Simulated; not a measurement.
# Arsenene bilayer (AA) in a perpendicular field, part 2 of 4

Aim: how the arsenene bilayer (AA) screens a field along its normal, and what the field does to its bands. A positive field points along +c.

Plane-wave DFT, PBE-D3(BJ), built-in PAW (the session's first sound run).

So far. Step 2 (Relaxing the slab): The lattice constant a goes from 3.610 to 3.580 Å.

### Step 3. Single point, field 0

A sawtooth potential applies the field, turning back in the middle of the vacuum. With the dipole correction the typed value is the field outside the slab. The induced dipole is small, so the SCF threshold is tight.

The cell differs from the one that the last finished run ended in (c 35.400 → 23.781 Å).

Contents of input.yaml:

```yaml
crystal:
  lattice:
    - [3.5798414897, 0.0, 0.0]
    - [-1.7899207448, 3.1002336716, 0.0]
    - [0.0, 0.0, 23.781061283]
  atoms:
    - { symbol: As, position: [0.6666666667, 0.3333333333, 0.3784524119] }
    - { symbol: As, position: [0.3333333333, 0.6666666667, 0.4371191213] }
    - { symbol: As, position: [0.6666666667, 0.3333333333, 0.5628808787] }
    - { symbol: As, position: [0.3333333333, 0.6666666667, 0.6215475881] }
kpoints:
  mp_grid: { grid: [18, 18, 1] }
  band_path:
    path: [[0, 0, 0], [0.5, 0, 0], [0.33333333, 0.33333333, 0], [0, 0, 0]]
    npoints: 16
hamiltonian:
  xc: pbe
  dispersion: d3bj
scf:
  occupations: { method: fermi_dirac, width: 0.05 }
  convergence: { dr2_threshold: 1.0e-10 }
efield:
  axis: 3
  dipole_correction: true
  ramp_position: 0.97
  ramp_width: 0.06
  amplitude: 0
output:
  dos: { projected: true, e_range: [-6, 5] }
  bader: true
  write_potential: true
  write_density: true
  volumetric_format: npy
  elf: true
```

On the command line:

```console
dft run input.yaml --threads 4 --pin off --max-ram 6144MiB --backend cpu --events-out ev --progress --plain --runs-dir out
```

Numbers of over 12 decimals in the logs are rounded to 6 here.

What it wrote:

```text
[...]
Crystal: 4 atoms, lattice volume = 263.930 Å³
Basis set: ecut = 420 eV, 5077 PW (Γ)
Bands: 36, of which v1, the nominal top of the filled ones, is band 30 counted from 1 (29 counted from 0)
Symmetry: 6 space group operations
k-points: 37 of 324 (time reversal used)
[...]
SCF iter   1: F=—  HF=-19425.623478 eV  |F-HF|=—  |Δ(HF+E_count)|=         —  Δρ=1.00e-3  dr2=6.43e-3  ethr=1.77e-3  p=0.000 e·Å  D=5.87e-14 V/Å  ΔV_dip=-0.00 eV  dr2_dipole=2.06e-9  V_vac-E_F(+/−)=4.39/4.39 eV  ⟨swp⟩=8.4  Hψ=5948  notcnv=0
efield: sawtooth ramp at fractional position 0.9700 (set: `efield.ramp_position`, or a place that a band, a saddle search or an elastic batch's reference lends), width 0.0600; the density the first Hamiltonian is built on has a dipole p = 0.000 e·Å; the dipole correction subtracts the counter field D = 5.87e-14 V/Å, which shifts the + side's vacuum level by -0.00 eV against the − side's; the planar-averaged density in the ramp window peaks in size at 5.0e-6 e/Å³
[...]
SCF iter   2: F=—  HF=-19425.623594 eV  |F-HF|=—  |Δ(HF+E_count)|=   1.16e-4  Δρ=7.32e-4  dr2=2.93e-3  ethr=1.07e-5  p=-0.000 e·Å  D=-1.15e-5 V/Å  ΔV_dip=0.00 eV  dr2_dipole=1.94e-8  V_vac-E_F(+/−)=4.45/4.45 eV  ⟨swp⟩=2.1  Hψ=2802  notcnv=0  defer=21
[...]
SCF iter  11: F=-19425.623674 eV  HF=-19425.623674 eV  |F-HF|=7.64e-11  |Δ(HF+E_count)|=  9.13e-10  Δρ=9.14e-8  dr2=3.98e-11  ethr=1.00e-12  p=0.000 e·Å  D=7.04e-8 V/Å  ΔV_dip=-0.00 eV  dr2_dipole=5.45e-13  V_vac-E_F(+/−)=4.47/4.47 eV  ⟨swp⟩=7.5  Hψ=4224  notcnv=0
SCF 1 converged in 11 iterations: F = -19425.623674 eV  dr2 = 3.98e-11
[...]
NSCF: frozen V_eff on 49 k-points
efield: sawtooth ramp at fractional position 0.9700 (kept from the solve that this one continues, or follows in the run), width 0.0600; the density the first Hamiltonian is built on has a dipole p = 0.000 e·Å; the dipole correction subtracts the counter field D = 7.04e-8 V/Å, which shifts the + side's vacuum level by -0.00 eV against the − side's; the planar-averaged density in the ramp window peaks in size at 1.6e-7 e/Å³
WARN: The output density's exchange-correlation potential varies sharply where the density is thin. Do not read a vacuum level from v_tot or v_xc, or from such a field of the output density. On a cell that repeats whose density bears no net charge and no dipole along the vacuum's axis use v_es (v_loc + v_h of the components); under efield.dipole_correction with no amplitude use v_es + v_field, which holds any externa [...]
SCF converged after 11 iterations
Free energy (F): -19425.623674 eV
[...]
Internal energy: -19425.623620 eV  (E = F + TS)
E sigma→0 (E₀):  -19425.623647 eV
Entropy (-TS):   -0.000055 eV (-0.014 meV/atom)
Fermi energy:    0.466118 eV
Dipole field:    D = -0.000001 V/Å  (p = -0.000001 e·Å, saw-weighted, corrected)
Work function:   Φ+ = 4.4665 eV   Φ− = 4.4665 eV
Levels:          The Fermi level and band energies are counted from a zero that moves with the ramp; work functions are not
[...]
--- Band table (eV; the first three rows and the last of 37) ---
  k-point 0: bands = [... 26 lower, -0.4698, -0.3430, -0.3430, -0.0956, 1.5154, 2.3210, 3.0775, 3.0775, ... 2 higher]
  k-point 1: bands = [... 26 lower, -0.8241, -0.5712, -0.4403, 0.0390, 1.9340, 2.5272, 3.0049, 3.0744, ... 2 higher]
  k-point 2: bands = [... 26 lower, -1.4339, -0.8303, -0.6906, 0.0758, 2.1450, 2.4726, 3.1063, 3.3675, ... 2 higher]
  k-point 36: bands = [... 26 lower, -2.9871, -2.9871, -2.0750, -2.0750, 0.8989, 2.0600, 3.4955, 3.4955, ... 2 higher]
--- Bader charges: 4 sites ---
  site symbol  charge [e]  shift [e]
     0     As     -0.0046     0.0000
     1     As      0.0046     0.0000
     2     As      0.0045     0.0000
     3     As     -0.0045     0.0000
  estimated error of the sums over rays = 2.1e-4 e
```

It took 23 s on 4 threads of Arm Neoverse V2, shared host; peak memory 0.73 GiB.

The column dr2 measures how far the density is from self-consistency, as an energy; F and HF (Harris–Foulkes) agree once it is small.

Numbers from this step:

```yaml
dipole_along_the_normal: -1.16e-6 e·Å
gap_along_the_path: 0.7117 eV
smallest_direct_gap_along_the_path: 1.592 eV
ionisation_energy_upper_face: 4.845 eV
electron_affinity_upper_face: 4.133 eV
gap_the_smaller_of_path_and_mesh: 0.7117 eV
```

Running mean over a fixed 2.5 Å (it still follows the layers) of the planar mean; the ramp of the sawtooth is left out. Electron's electrostatic potential energy less the Fermi level against z:

| z (Å) | electron's electrostatic potential energy less the Fermi level (eV) |
| --- | --- |
| 3 | 4.47 |
| 4 | 4.47 |
| 5 | 4.46 |
| 6 | 4.41 |
| 7 | 3.65 |
| 8 | 0.892 |
| 9 | -2.73 |
| 10 | -3.47 |
| 11 | -0.864 |
| 12 | 0.176 |
| 13 | -1.65 |
| 14 | -3.63 |
| 15 | -2.12 |
| 16 | 1.54 |
| 17 | 4.01 |
| 18 | 4.44 |
| 19 | 4.46 |
| 20 | 4.47 |

The density of states has structure finer than the step of the table below, so its rows give means over 0.2 eV, whole bins alone (the curve runs from -6 to 2.33 eV). Peaks (eV: height): -4.84: 8.06, -4.26: 6.31, -3.16: 5.44, -2.14: 5.19, -1.70: 6.21, 1.80: 5.42, 2.08: 5.73.

The density of states by energy, zero at the Fermi level of the run, which the smearing sets inside the gap; means over each step:

| energy (eV) | density of states (states/eV a cell) |
| --- | --- |
| -5.6 | 0 |
| -5.4 | 0.267 |
| -5.2 | 0.704 |
| -5.0 | 3.13 |
| -4.8 | 4.32 |
| -4.6 | 1.37 |
| -4.4 | 1.41 |
| -4.2 | 4.10 |
| -4.0 | 2.39 |
| -3.8 | 1.94 |
| -3.6 | 2.03 |
| -3.4 | 2.25 |
| -3.2 | 3.52 |
| -3.0 | 2.87 |
| -2.8 | 3.98 |
| -2.6 | 2.49 |
| -2.4 | 2.30 |
| -2.2 | 3.14 |
| -2.0 | 3.74 |
| -1.8 | 4.49 |
| -1.6 | 3.68 |
| -1.4 | 1.30 |
| -1.2 | 1.13 |
| -1.0 | 0.924 |
| -0.8 | 0.647 |
| -0.6 | 0.680 |
| -0.4 | 1.02 |
| -0.2 | 0 |
| 0.0 | 0 |
| 0.2 | 0 |
| 0.4 | 0.444 |
| 0.6 | 1.22 |
| 0.8 | 1.35 |
| 1.0 | 1.44 |
| 1.2 | 1.84 |
| 1.4 | 3.09 |
| 1.6 | 3.09 |
| 1.8 | 4.54 |
| 2.0 | 3.25 |
| 2.2 | 1.37 |

Projected DOS per atom over height of the atomic layer and energy from the Fermi level. Layers: As As As As from below.

Ten even steps from '_' (0.00 states/eV) to '@' (1.01 states/eV), each cell a mean:
```
========
%%@@@@%%
********
--------
--::::--
________
________
::....::
........
::::::::
@@%%%%@@
@@%%%%@@
++****++
##@@@@##
########
++====++
++++++++
********
++****++
++****++
________
________
```
Columns: height of the atomic layer (Å) from 9 to 14.8 (not evenly spaced); rows upwards: energy from the Fermi level (eV) from -5.96 to 2.32.

Electronic bands along the path, in eV, zero at the Fermi level of the run, which the smearing sets inside the gap:

| point | band 27 | band 28 | band 29 | band 30 | band 31 | band 32 | band 33 | band 34 |
| --- | --- | --- | --- | --- | --- | --- | --- | --- |
| Γ | -0.94 | -0.81 | -0.81 | -0.56 | 1.05 | 1.85 | 2.61 | 2.61 |
| halfway | -2.13 | -1.97 | -1.73 | -0.99 | 0.63 | 1.39 | 3.15 | 3.30 |
| M | -2.99 | -2.88 | -2.71 | -2.19 | 0.87 | 0.98 | 2.01 | 3.07 |
| halfway | -3.73 | -3.13 | -2.96 | -2.18 | 1.33 | 1.80 | 2.42 | 2.96 |
| K | -3.45 | -3.45 | -2.54 | -2.54 | 0.43 | 1.59 | 3.03 | 3.03 |
| halfway | -3.27 | -3.10 | -1.62 | -1.06 | 1.78 | 2.25 | 2.32 | 3.00 |
| Γ | -0.94 | -0.81 | -0.81 | -0.56 | 1.05 | 1.85 | 2.61 | 2.61 |

Valence density in the ca plane at fractional y = 0.333, with atoms of As within 0.2 Å of it. It is the smooth field of the valence electrons, not physical close to the nuclei.

Ten steps, logarithmic in the rise over the least value, from '0' (0 e/Å³) to '9' (26 e/Å³), each cell a mean:
```
00000000000011222111000011222111000000000000
00000000000014664210000013674210000000000000
00000000000126997210000125997310000000000000
00000000000125886210000125886210000000000000
00000000000012443210000012443211000000000000
00000000000001111111000001111111000000000000
00000000000000011111100000011111100000000000
00000000000000001111100000001111100000000000
00000000000000111111100000111111100000000000
```
Columns run along c (16.0 Å, from fractional 0.16 to 0.83 of the cell), rows up along a (3.6 Å). Atoms in or near the plane, at fractional coordinates: As at (0.38, 0.67), As at (0.56, 0.67).

Electrostatic potential energy in the ca plane at fractional y = 0.333, with atoms of As within 0.2 Å of it. With pseudopotentials it is smooth inside the atoms' cores, unlike the true potential.

Values in eV, 5 rows by 16 columns, each cell a mean:
```
  5   5   5   5  -2 -11  -4   3   2 -10  -9   1   4   5   5   5
  5   5   5   5  -7   4  -8   3   0  -3  -7   2   4   5   5   5
  5   5   5   5  -3 -11  -5   3   2 -10  -9   1   4   5   5   5
  5   5   5   5   3   0  -3  -1   4   1  -1  -3   3   5   5   5
  5   5   5   5   3   1  -3  -1   4   2  -1  -3   3   5   5   5
```
Columns run along c (16.0 Å, from fractional 0.16 to 0.83 of the cell; values clipped at the 3rd and 97th percentile), rows up along a (3.6 Å). Atoms in or near the plane, at fractional coordinates: As at (0.38, 0.67), As at (0.56, 0.67).

ELF in the ca plane at fractional y = 0.333, with atoms of As within 0.2 Å of it. It is the smooth field of the valence electrons, not physical close to the nuclei.

Ten even steps from '0' (0.00) to '9' (0.90), each cell a mean:
```
00000000136888766654310267766654432100000000
00000001368998545542101688545542100000000000
00000002479997323542002897323542000000000000
00000001479997424542001797424542100000000000
00000000257998766653201488766653210000000000
00000000013567666665531146666665553200000000
00000000000112235566762001235556776420000000
00000000000000124556762000124556777521000000
00000000001244556666641024456666665310000000
```
Columns run along c (16.0 Å, from fractional 0.16 to 0.83 of the cell), rows up along a (3.6 Å). Atoms in or near the plane, at fractional coordinates: As at (0.38, 0.67), As at (0.56, 0.67).

The gap is 0.71 eV, with the valence edge 4.84 eV and the conduction edge 4.13 eV under the upper vacuum level.

### Step 4. Atoms held, field 0.05 V/Å

input.yaml, as its differences from that of step 3:

```diff
@@ -26,6 +26,4 @@
   ramp_width: 0.06
-  amplitude: 0
+  amplitude: 0.05
 output:
-  dos: { projected: true, e_range: [-6, 5] }
-  bader: true
   write_potential: true
@@ -33,2 +31 @@
   volumetric_format: npy
-  elf: true
```

What it wrote:

```text
[...]
Crystal: 4 atoms, lattice volume = 263.930 Å³
Basis set: ecut = 420 eV, 5077 PW (Γ)
Bands: 36, of which v1, the nominal top of the filled ones, is band 30 counted from 1 (29 counted from 0)
Symmetry: 6 space group operations
k-points: 37 of 324 (time reversal used)
[...]
k-point 0: bands = [... 26 lower, -0.4709, -0.3422, -0.3422, -0.0957, 1.5151, 2.3209, 3.0739, 3.0739, ... 2 higher]
  k-point 1: bands = [... 26 lower, -0.8232, -0.5723, -0.4396, 0.0389, 1.9336, 2.5272, 3.0031, 3.0759, ... 2 higher]
  k-point 2: bands = [... 26 lower, -1.4338, -0.8313, -0.6899, 0.0756, 2.1444, 2.4727, 3.1056, 3.3665, ... 2 higher]
  k-point 36: bands = [... 26 lower, -2.9876, -2.9873, -2.0781, -2.0720, 0.8986, 2.0599, 3.4932, 3.4973, ... 2 higher]
[key lines of the parts left out:]
SCF converged after 12 iterations
Free energy (F): -19425.624288 eV
Fermi energy:    0.465908 eV
Dipole field:    D = 0.016826 V/Å  (p = 0.024542 e·Å, saw-weighted, corrected)
```

Elapsed: 15 s, on 4 threads; peak memory 0.7 GiB; 56 s of CPU time.

The dipole is 0.0245 e·Å, and the gap 0.711 eV.

### Step 5. Atoms held, field -0.05 V/Å

input.yaml, as its differences from that of step 4:

```diff
@@ -26,3 +26,3 @@
   ramp_width: 0.06
-  amplitude: 0.05
+  amplitude: -0.05
 output:
```

What it wrote:

```text
[...]
Crystal: 4 atoms, lattice volume = 263.930 Å³
Basis set: ecut = 420 eV, 5077 PW (Γ)
Bands: 36, of which v1, the nominal top of the filled ones, is band 30 counted from 1 (29 counted from 0)
Symmetry: 6 space group operations
k-points: 37 of 324 (time reversal used)
[...]
k-point 0: bands = [... 26 lower, -0.4709, -0.3422, -0.3422, -0.0957, 1.5151, 2.3209, 3.0739, 3.0739, ... 2 higher]
  k-point 1: bands = [... 26 lower, -0.8232, -0.5723, -0.4396, 0.0389, 1.9336, 2.5272, 3.0031, 3.0759, ... 2 higher]
  k-point 2: bands = [... 26 lower, -1.4338, -0.8313, -0.6899, 0.0756, 2.1444, 2.4727, 3.1056, 3.3665, ... 2 higher]
  k-point 36: bands = [... 26 lower, -2.9876, -2.9873, -2.0781, -2.0720, 0.8986, 2.0599, 3.4932, 3.4973, ... 2 higher]
[key lines of the parts left out:]
SCF converged after 12 iterations
Free energy (F): -19425.624288 eV
Fermi energy:    0.465908 eV
Dipole field:    D = -0.016826 V/Å  (p = -0.024542 e·Å, saw-weighted, corrected)
```

Elapsed: 14 s, on 4 threads; peak memory 0.7 GiB; 55 s of CPU time.

The dipole is -0.0245 e·Å, and the gap 0.711 eV.

### Step 6. Single point, field 0.1 V/Å

input.yaml, as its differences from that of step 5:

```diff
@@ -26,3 +26,3 @@
   ramp_width: 0.06
-  amplitude: -0.05
+  amplitude: 0.1
 output:
```

What it wrote:

```text
[...]
Crystal: 4 atoms, lattice volume = 263.930 Å³
Basis set: ecut = 420 eV, 5077 PW (Γ)
Bands: 36, of which v1, the nominal top of the filled ones, is band 30 counted from 1 (29 counted from 0)
Symmetry: 6 space group operations
k-points: 37 of 324 (time reversal used)
[...]
k-point 0: bands = [... 26 lower, -0.4740, -0.3401, -0.3401, -0.0962, 1.5142, 2.3208, 3.0654, 3.0654, ... 2 higher]
  k-point 1: bands = [... 26 lower, -0.8207, -0.5754, -0.4375, 0.0384, 1.9323, 2.5271, 2.9981, 3.0798, ... 2 higher]
  k-point 2: bands = [... 26 lower, -1.4335, -0.8342, -0.6880, 0.0753, 2.1426, 2.4732, 3.1036, 3.3635, ... 2 higher]
  k-point 36: bands = [... 26 lower, -2.9887, -2.9880, -2.0812, -2.0690, 0.8977, 2.0598, 3.4902, 3.4985, ... 2 higher]
[key lines of the parts left out:]
SCF converged after 12 iterations
Free energy (F): -19425.626129 eV
Fermi energy:    0.465274 eV
Dipole field:    D = 0.033657 V/Å  (p = 0.049091 e·Å, saw-weighted, corrected)
```

Elapsed: 14 s, on 4 threads; peak memory 0.7 GiB.

The dipole is 0.0491 e·Å, and the gap 0.711 eV.

### Step 7. Single point, field 0.2 V/Å

input.yaml, as its differences from that of step 6:

```diff
@@ -26,3 +26,3 @@
   ramp_width: 0.06
-  amplitude: 0.1
+  amplitude: 0.2
 output:
```

What it wrote:

```text
[...]
Crystal: 4 atoms, lattice volume = 263.930 Å³
Basis set: ecut = 420 eV, 5077 PW (Γ)
Bands: 36, of which v1, the nominal top of the filled ones, is band 30 counted from 1 (29 counted from 0)
Symmetry: 6 space group operations
k-points: 37 of 324 (time reversal used)
[...]
k-point 0: bands = [... 26 lower, -0.4858, -0.3324, -0.3324, -0.0981, 1.5107, 2.3202, 3.0437, 3.0437, ... 2 higher]
  k-point 1: bands = [... 26 lower, -0.8119, -0.5869, -0.4301, 0.0367, 1.9275, 2.5267, 2.9817, 3.0921, ... 2 higher]
  k-point 2: bands = [... 26 lower, -1.4324, -0.8453, -0.6811, 0.0740, 2.1353, 2.4749, 3.0950, 3.3523, ... 2 higher]
  k-point 36: bands = [... 26 lower, -2.9928, -2.9915, -2.0875, -2.0632, 0.8942, 2.0592, 3.4825, 3.4991, ... 2 higher]
[key lines of the parts left out:]
SCF converged after 12 iterations
Free energy (F): -19425.633494 eV
Fermi energy:    0.462727 eV
Dipole field:    D = 0.067339 V/Å  (p = 0.098218 e·Å, saw-weighted, corrected)
```

It took 15 s on 4 threads; peak memory 0.7 GiB.

The dipole is 0.0982 e·Å, and the gap 0.708 eV.

### Step 8. Single point, field 0.3 V/Å

input.yaml, as its differences from that of step 7:

```diff
@@ -26,4 +26,6 @@
   ramp_width: 0.06
-  amplitude: 0.2
+  amplitude: 0.3
 output:
+  dos: { projected: true, e_range: [-6, 5] }
+  bader: true
   write_potential: true
@@ -31 +33,2 @@
   volumetric_format: npy
+  elf: true
```

What it wrote:

```text
[...]
Crystal: 4 atoms, lattice volume = 263.930 Å³
Basis set: ecut = 420 eV, 5077 PW (Γ)
Bands: 36, of which v1, the nominal top of the filled ones, is band 30 counted from 1 (29 counted from 0)
Symmetry: 6 space group operations
k-points: 37 of 324 (time reversal used)
[...]
k-point 2: bands = [... 26 lower, -1.4307, -0.8617, -0.6714, 0.0717, 2.1234, 2.4773, 3.0785, 3.3355, ... 2 higher]
  k-point 36: bands = [... 26 lower, -2.9995, -2.9973, -2.0940, -2.0576, 0.8883, 2.0583, 3.4724, 3.4972, ... 2 higher]
--- Bader charges: 4 sites ---
  site symbol  charge [e]  shift [e]
     0     As     -0.0276     0.0000
     1     As      0.0170     0.0000
     2     As     -0.0080     0.0000
     3     As      0.0186     0.0000
  estimated error of the sums over rays = 2.8e-4 e
[key lines of the parts left out:]
SCF converged after 12 iterations
Free energy (F): -19425.645775 eV
Fermi energy:    0.458444 eV
Dipole field:    D = 0.101065 V/Å  (p = 0.147410 e·Å, saw-weighted, corrected)
```

It took 23 s on 4 threads; peak memory 0.71 GiB; 92 s of CPU time.

The dipole is 0.147 e·Å, and the gap 0.704 eV.

### Step 9. Response, atoms held

This step: plane-wave DFT, PBE-D3(BJ), built-in PAW; response to a field along the normal, atoms held.

The dipoles give the slope, and the difference of two potentials shows where the field is screened.

Numbers from this step:

| Property | Result |
| --- | --- |
| equivalent conductor thickness p/(ε₀AE) | 8.004 Å |
| distance between the outer atoms | 5.781 Å |

Dipole of the cell against applied field:

| applied field (V/Å) | dipole of the cell (e·Å) |
| --- | --- |
| -0.050 | -0.0245 |
| 0.000 | -1.2e-6 |
| 0.050 | 0.0245 |
| 0.100 | 0.0491 |
| 0.200 | 0.0982 |
| 0.300 | 0.147 |

Local field over the applied field, running mean. From the potentials at -0.05 and 0.05 V/Å; running mean over 2.5 Å. Local field over applied field against z:

z (Å), local field over applied field and a bar:
```
        5      0.990 ##############################
        6      0.941 ############################
        7      0.743 ######################
        8      0.400 ############
        9      0.099 ##
       10      0.030 
       11      0.121 ###
       12      0.170 ####
       13      0.096 ##
       14      0.026 
       15      0.149 ####
       16      0.478 ##############
       17      0.804 ########################
       18      0.960 #############################
       19      0.994 ##############################
```

Electrons, planar mean, per unit field. Induced electron density against z:

z (Å), induced electron density (e/Å³ per V/Å) and a bar from the least value:
```
      4.5    0.00002 ###############
      5.0    0.00005 ###############
      5.5    0.00012 ################
      6.0    0.00030 ################
      6.5    0.00069 ##################
      7.0    0.00151 ######################
      7.5    0.00278 ############################
      8.0    0.00326 ##############################
      8.5    0.00139 #####################
      9.0    0.00089 ###################
      9.5    0.00055 ##################
     10.0   -0.00042 #############
     10.5   -0.00092 ###########
     11.0   -0.00101 ##########
     11.5   -0.00108 ##########
     12.0    0.00035 #################
     12.5    0.00130 #####################
     13.0    0.00084 ###################
     13.5    0.00078 ###################
     14.0    0.00000 ###############
     14.5   -0.00064 ############
     15.0   -0.00101 ##########
     15.5   -0.00231 #####
     16.0   -0.00330 
     16.5   -0.00220 #####
     17.0   -0.00109 ##########
     17.5   -0.00048 #############
     18.0   -0.00020 ##############
     18.5   -0.00008 ###############
     19.0   -0.00003 ###############
     19.5   -0.00001 ###############
```

The smaller of the gaps on the path and on the k-mesh, counted as 0 under 0.03 eV. Table of gap by applied field:

| applied field (V/Å) | gap (eV) |
| --- | --- |
| -0.050 | 0.712 |
| 0.000 | 0.712 |
| 0.050 | 0.712 |
| 0.100 | 0.711 |
| 0.200 | 0.708 |
| 0.300 | 0.704 |

By hand: between -0.05 and 0.05 V/Å the dipole changes by 0.04908 e·Å, a slope of 0.4908 e·Å²/V. A perfect conductor of thickness t has p = ε₀AEt, so t = 180.95 × 0.4908 / 11.098 = 8.00 Å (e/ε₀ = 180.95 V·Å, A in Å²).

The induced dipole is that of a conductor 8.00 Å thick.

[end of part 2 of 4]

[Logs are printed without paths, hosts, clocks, repeated set-up lines and the standing remarks that a program may print on its own settings, such as how far it seeks lower states.]

[Hosts, paths, dates, database ids (printed as entryN), source tags and the programs' standing remarks are cut or masked in the printed files.]

[Maps of the electrostatic potential energy from the program leave out the sawtooth potential of an applied field or a dipole correction, so their vacuum need not be flat; planar profiles and work functions include it.]

[The density of states shown here was stored with 400 of the rows of the run's finer table, so its peaks can read low, often by over a quarter, or be missed, and its means over a window can be off by a tenth or more.]
